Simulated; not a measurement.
**Phonon-limited resistivity of ScGeB in the AlB2 type**

Aim: how strongly do electrons couple to phonons in ScGeB in the AlB2 type, and what resistivity does that give?

Main program and level: unnamed code; DFT LDA, scalar-relativistic, plane waves, PAW; PAW set soft_1.

Report form: the programs' logs are mostly left out.

The structure was built from a prototype and need not be the compound's stable phase.

## Step 1: The starting structure

Symmetry: P-6m2, No. 187, hexagonal system. Conventional cell: a = 3.917 Å, b = 3.917 Å, c = 4.112 Å, α = 90.00°, β = 90.00°, γ = 120.00°. Sc has 6 B at 3.06 Å and 6 Ge at 3.06 Å nearest. Nearest to B lie 3 Ge at 2.26 Å and 6 Sc at 3.06 Å. Nearest to Ge lie 3 B at 2.26 Å and 6 Sc at 3.06 Å. Farther neighbours are not listed.

## Step 2: Rough relaxation

Large forces or a large pressure at the start call for a first relaxation with loose thresholds.

Input file input.yaml:

```yaml
crystal:
  lattice:
    - [3.91657, 0.0, 0.0]
    - [-1.95828, 3.39185, 0.0]
    - [0.0, 0.0, 4.1124]
  atoms:
    - { symbol: Sc, position: [0.0, 0.0, 0.0] }
    - { symbol: B, position: [0.33333333, 0.66666667, 0.5] }
    - { symbol: Ge, position: [0.66666667, 0.33333333, 0.5] }
kpoints:
  mp_grid: { grid: [6, 6, 6] }
hamiltonian:
  xc: lda
  pseudopotentials: { kind: paw, paw: { folder: soft_1 }, xc_functional: pbe }
scf:
  occupations: { method: gaussian, width: 0.1 }
output:
  forces: true
  stress: true
  eigenvalues: true
relax:
  adjacent_minimum: "off"
  f_tol: 0.05
  max_steps: 80
  cell: { stress_tol: 0.5 }
```

The run is started by

```
$ dft run input.yaml --threads 4 --pin off --max-ram 12288MiB --backend cpu --events-out ev --progress --plain --runs-dir out
```

Run time: 7.4 s. Hardware: 4 threads of Intel Xeon Platinum 8488C (Sapphire Rapids), shared host; peak memory 0.5 GiB; 27 s of CPU time.

The steps of the relaxation:

```
step  energy less that of the first step (eV)  largest force component (eV/Å)  pressure (GPa)  volume (Å³)
   1                                   0.0000                          0.0000          -24.24        54.63
   2                                  -1.0499                          0.0000          -19.25        47.21
   3                                  -1.5797                          0.0000           -5.48        40.96
   4                                  -1.6169                          0.0000            0.81        38.99
   5                                  -1.6192                          0.0000            0.01        39.00
   6                                  -1.6196                          0.0000            0.01        39.05
  7*                                  -1.6172                          0.0000           -0.03        39.05
```

Relaxation steps marked * repeat the geometry before them on a plane-wave basis chosen anew for their cell, so energy and pressure can jump there.

Forces are held to the 12 operations that the run works with; a distortion that breaks them can't arise in this run.

| conventional cell, symmetrised | before | after | change |
| --- | --- | --- | --- |
| a (Å) | 3.917 | 3.516 | -10.2 % |
| b (Å) | 3.917 | 3.516 | -10.2 % |
| c (Å) | 4.112 | 3.648 | -11.3 % |
| volume (Å³/atom) | 18.21 | 13.02 | -28.5 % |

The relaxed structure:

```xyz
3
Lattice="3.5158 0.0000 0.0000 -1.7579 3.0448 0.0000 0.0000 0.0000 3.6478" Properties=species:S:1:pos:R:3 pbc="T T T"
Sc    0.0000    0.0000    0.0000
B     0.0000    2.0298    1.8239
Ge    1.7579    1.0149    1.8239
```

Numbers from this step:

```yaml
pressure: -0.03321 GPa
volume_per_atom: 13.02 Å³/atom
metallic_on_mesh: yes
gap_on_the_k_mesh: 0 eV
```

The largest force is now zero by symmetry and the largest stress component 0.040 GPa.

## Step 3: Relaxation

Lattice constant and positions set the bands and the force constants, so the cell is relaxed first.

input.yaml, the sections that differ from step 2:

```yaml
crystal:
  lattice:
    - [3.5157831333, -2.5913e-06, 0.0]
    - [-1.7578893225, 3.0447588033, 0.0]
    - [0.0, 0.0, 3.6477747516]
  atoms:
    - { symbol: Sc, position: [0.0, 0.0, 0.0] }
    - { symbol: B, position: [0.3333333333, 0.6666666667, 0.5] }
    - { symbol: Ge, position: [0.6666666667, 0.3333333333, 0.5] }
kpoints:
  mp_grid: { grid: [9, 9, 8] }
relax:
  adjacent_minimum: "off"
  f_tol: 0.005
  max_steps: 80
  cell: { stress_tol: 0.05 }
# hamiltonian, scf, output: as in step 2
```

Wall time 7 s (4 threads); peak memory 0.53 GiB; 26 s of CPU time.

Step by step:

```csv
step,energy less that of the first step (eV),largest force component (eV/Å),pressure (GPa),volume (Å³)
1,0.0000,0.0000,-0.05,39.05
2,-0.0003,0.0000,-0.23,39.15
3,-0.0004,0.0000,-0.04,39.10
4,-0.0004,0.0000,0.00,39.09
5,-0.0004,0.0000,0.00,39.09
```

The log counts 1 steps on a newly chosen plane-wave basis, not all of them marked here; energy and pressure can jump at such steps.

| conventional cell, symmetrised | before | after | change |
| --- | --- | --- | --- |
| a (Å) | 3.516 | 3.511 | -0.1 % |
| b (Å) | 3.516 | 3.511 | -0.1 % |
| c (Å) | 3.648 | 3.662 | +0.4 % |
| volume (Å³/atom) | 13.02 | 13.03 | +0.1 % |

The relaxed structure:

```xyz
3
Lattice="3.5107 0.0000 0.0000 -1.7554 3.0404 0.0000 0.0000 0.0000 3.6622" Properties=species:S:1:pos:R:3 pbc="T T T"
Sc    0.0000    0.0000    0.0000
B     0.0000    2.0269    1.8311
Ge    1.7554    1.0135    1.8311
```

This step gave:

| Property | Result |
| --- | --- |
| pressure | 8.78e-4 GPa |
| volume per atom | 13.03 Å³/atom |

The largest force is now zero by symmetry and the largest stress component 0.0053 GPa.

## Step 4: Tight relaxation

No force is left; the cell is relaxed once more with another smearing and tight thresholds.

input.yaml, the sections that differ from step 3:

```yaml
crystal:
  lattice:
    - [3.5107120537, -2.5876e-06, 0.0]
    - [-1.755353786, 3.0403671177, 0.0]
    - [0.0, 0.0, 3.6622139735]
  atoms:
    - { symbol: Sc, position: [0.0, 0.0, 0.0] }
    - { symbol: B, position: [0.3333333333, 0.6666666667, 0.5] }
    - { symbol: Ge, position: [0.6666666667, 0.3333333333, 0.5] }
scf:
  occupations: { method: methfessel_paxton, width: 0.2 }
relax:
  adjacent_minimum: "off"
  f_tol: 0.001
  max_steps: 60
  cell: { stress_tol: 0.01 }
# kpoints, hamiltonian, output: as in step 3
```

Run time: 3.9 s. Hardware: 4 threads; peak memory 0.54 GiB; 14 s of CPU time.

Little changed from the start: no atom moved by 0.005 Å and no cell edge by 0.1 %.

Numbers from this step:

```
pressure : 3.00e-4 GPa
```

The largest force is now zero by symmetry and the largest stress component 0.0062 GPa, small enough for phonons.

## Step 5: Phonons: q 2×2×2, k 6×6×4

Couplings are defined for a stable lattice alone, so phonons come first.

Input file input.yaml:

```yaml
crystal:
  lattice:
    - [3.5105757405, -2.5875e-06, 0.0]
    - [-1.7552856294, 3.0402490669, 0.0]
    - [0.0, 0.0, 3.6618457196]
  atoms:
    - { symbol: Sc, position: [0.0, 0.0, 0.0] }
    - { symbol: B, position: [0.3333333333, 0.6666666667, 0.5] }
    - { symbol: Ge, position: [0.6666666667, 0.3333333333, 0.5] }
kpoints:
  mp_grid: { grid: [6, 6, 4] }
hamiltonian:
  xc: lda
  pseudopotentials: { kind: paw, paw: { folder: soft_1 }, xc_functional: pbe }
scf:
  occupations: { method: methfessel_paxton, width: 0.2 }
output:
  eigenvalues: true
phonons:
  method: dfpt
  qmesh: [2, 2, 2]
  temperatures: { t_max: 1000, t_step: 50 }
  qpath:
    path:
      - [[0.0, 0.0, 0.0], [0.5, 0.0, 0.0], [0.33333333, 0.33333333, 0.0], [0.0, 0.0, 0.0], [0.0, 0.0, 0.5], [0.5, 0.0, 0.5], [0.33333333, 0.33333333, 0.5], [0.0, 0.0, 0.5]]
      - [[0.5, 0.0, 0.5], [0.5, 0.0, 0.0]]
      - [[0.33333333, 0.33333333, 0.5], [0.33333333, 0.33333333, 0.0]]
    npoints: 10
```

It took 21 s on 4 threads; peak memory 0.64 GiB; 78 s of CPU time.

This step gave:

- share of imaginary modes in the plain interpolation between solved wavevectors: 1.00e-4
- highest frequency, solved or plainly interpolated: 686.5 cm⁻¹

Solved on the 2×2×2 mesh alone; all other wavevectors are interpolated. Phonon branches along the path, in cm⁻¹:

```
    point  branch 1  branch 2  branch 3  branch 4  branch 5  branch 6  branch 7  branch 8  branch 9
        Γ       -36         0         0         0       274       274       293       657       657
  halfway        88       103       143       192       259       276       291       653       672
        M       126       134       217       240       249       280       304       648       686
  halfway       140       166       217       234       245       280       307       652       683
        K       153       202       218       223       236       278       311       656       680
  halfway       104       128       159       200       260       277       290       653       673
        Γ       -36         0         0         0       274       274       293       657       657
  halfway       102       102       123       181       258       258       289       666       666
        A       163       163       183       228       228       262       276       674       674
  halfway       150       175       202       241       253       288       290       667       670
        L       128       187       220       253       264       306       331       655       667
  halfway       130       173       243       253       275       306       323       651       668
        H       130       168       239       282       284       307       309       647       669
  halfway       145       171       220       240       261       293       293       663       671
        A       163       163       183       228       228       262       276       674       674
jump to L       128       187       220       253       264       306       331       655       667
  halfway       130       163       239       251       255       266       324       658       671
        M       126       134       217       240       249       280       304       648       686
jump to H       130       168       239       282       284       307       309       647       669
  halfway       138       192       216       262       266       298       302       652       675
        K       153       202       218       223       236       278       311       656       680
```

Among the solved wavevectors the lowest mode, translations apart, is -35.6 cm⁻¹, imaginary.

## Step 6: Phonons: q 3×3×2, k 9×9×6

An imaginary mode on so few k-points may come from the sampling, so the phonons are repeated with another q and k mesh.

Changes to input.yaml since step 5:

```diff
@@ -10,3 +10,3 @@
 kpoints:
-  mp_grid: { grid: [6, 6, 4] }
+  mp_grid: { grid: [9, 9, 6] }
 hamiltonian:
@@ -20,3 +20,3 @@
   method: dfpt
-  qmesh: [2, 2, 2]
+  qmesh: [3, 3, 2]
   temperatures: { t_max: 1000, t_step: 50 }
```

The job ended after 1.8 min (4 threads; peak memory 1.1 GiB; 6.9 min of CPU time).

Numbers from this step:

| Property | Result |
| --- | --- |
| zero point energy | 0.1795 eV/cell |
| share of imaginary modes in the plain interpolation between solved wavevectors | 0 |
| highest frequency, solved or plainly interpolated | 695.4 cm⁻¹ |
| Debye temperature (second moment) | 696 K |

Solved on the 3×3×2 mesh alone; all other wavevectors are interpolated. The phonon branches at the labelled points (cm⁻¹):

```
    point  branch 1  branch 2  branch 3  branch 4  branch 5  branch 6  branch 7  branch 8  branch 9
        Γ         0         0         0        34       272       272       308       661       661
  halfway        98       102       156       187       260       269       305       655       674
        M       140       143       234       241       257       288       304       649       684
  halfway       154       170       234       249       250       285       309       644       690
        K       164       209       224       241       262       278       315       639       695
  halfway       113       125       176       198       258       275       303       653       677
        Γ         0         0         0        34       272       272       308       661       661
  halfway       101       101       119       177       256       256       296       663       663
        A       161       161       180       228       228       252       272       666       666
  halfway       147       178       198       240       256       284       288       666       669
        L       124       185       220       248       263       301       331       657       668
  halfway       129       171       231       254       267       307       324       636       678
        H       133       166       218       267       285       311       312       622       680
  halfway       143       170       220       238       261       289       294       657       675
        A       161       161       180       228       228       252       272       666       666
jump to L       124       185       220       248       263       301       331       657       668
  halfway       132       163       241       254       254       275       325       658       671
        M       140       143       234       241       257       288       304       649       684
jump to H       133       166       218       267       285       311       312       622       680
  halfway       148       192       212       255       282       299       308       631       688
        K       164       209       224       241       262       278       315       639       695
```

Among the solved wavevectors the lowest mode, translations apart, is 33.7 cm⁻¹, so these are real on this k mesh.

## Step 7: Electron–phonon run: q 3×3×2, k 9×9×6, scattering 12×12×8

Phonons, couplings and the Boltzmann equation in one run.

Changes to input.yaml since step 6:

```diff
@@ -28 +28,5 @@
     npoints: 10
+  electrical_resistivity:
+    mesh: [12, 12, 8]
+    temperatures: [20.0, 50.0, 77.0, 100.0, 150.0, 200.0, 300.0, 400.0, 600.0, 800.0]
+  superconductivity: { mesh: [12, 12, 8] }
```

The job ended after 2.5 min (4 threads; peak memory 1.1 GiB).

Numbers from this step:

| Quantity | Value |
| --- | --- |
| resistivity at 300 K | 33.22 μΩ cm, mean of the axes |
| coupling constant λ | 0.2697 |
| density of states at the Fermi level | 0.2581 states/eV a spin and cell |
| log mean phonon energy ħω_log | 17.04 meV |
| transport coupling constant λ_tr | 0.2627, 0.2627, 0.2231 (xx, yy, zz) |
| Drude plasma energy | 3.18, 3.18, 1.93 eV (xx, yy, zz) |
| resistivity times mean free path | 30.23, 30.23, 58.81 × 10⁻¹⁶ Ω m² (xx, yy, zz) |
| second-moment phonon energy ħω₂ | 35.49 meV |

Resistivity, by row:

```
T (K)  ρ_xx (μΩ cm)     ρ_yy     ρ_zz  ρ by Ziman's lowest order, mean  ρ by relaxation times, mean  within 2 % of the coarser mesh
   20       0.03873  0.03873  0.04752                           0.1763                      0.05668                              no
   50        0.9689   0.9689    1.683                            1.849                        1.295                              no
   77          2.76     2.76    5.569                              4.7                        3.815                              no
  100         4.706    4.706    10.17                            7.709                        6.646                              no
  150          9.33     9.33    21.67                            14.75                        13.52                              no
  200          13.9     13.9    33.23                            21.72                        20.35                              no
  300         22.44    22.44    54.78                            34.84                        33.12                              no
  400         30.26    30.26    74.23                            46.97                        44.76                              no
  600         44.63    44.63      109                            69.95                         65.9                              no
  800         58.25    58.25    140.8                            93.26                        85.67                              no
```

By its own test the run is not converged in the mesh. λ = 0.270 and 33.2 μΩ cm at 300 K. The run's own test puts 54 % between its two finest meshes on the component of the resistivity at 300 K that moves most, so it is not converged. By the run's own test λ moves by 19 % between its two finest scattering meshes.

[end of part 1 of 2]

[Logs are printed without paths, hosts, clocks, repeated set-up lines and the standing remarks that a program may print on its own settings, such as how far it seeks lower states.]

[Hosts, paths, dates, database ids (printed as entryN), source tags and the programs' standing remarks are cut or masked in the printed files.]
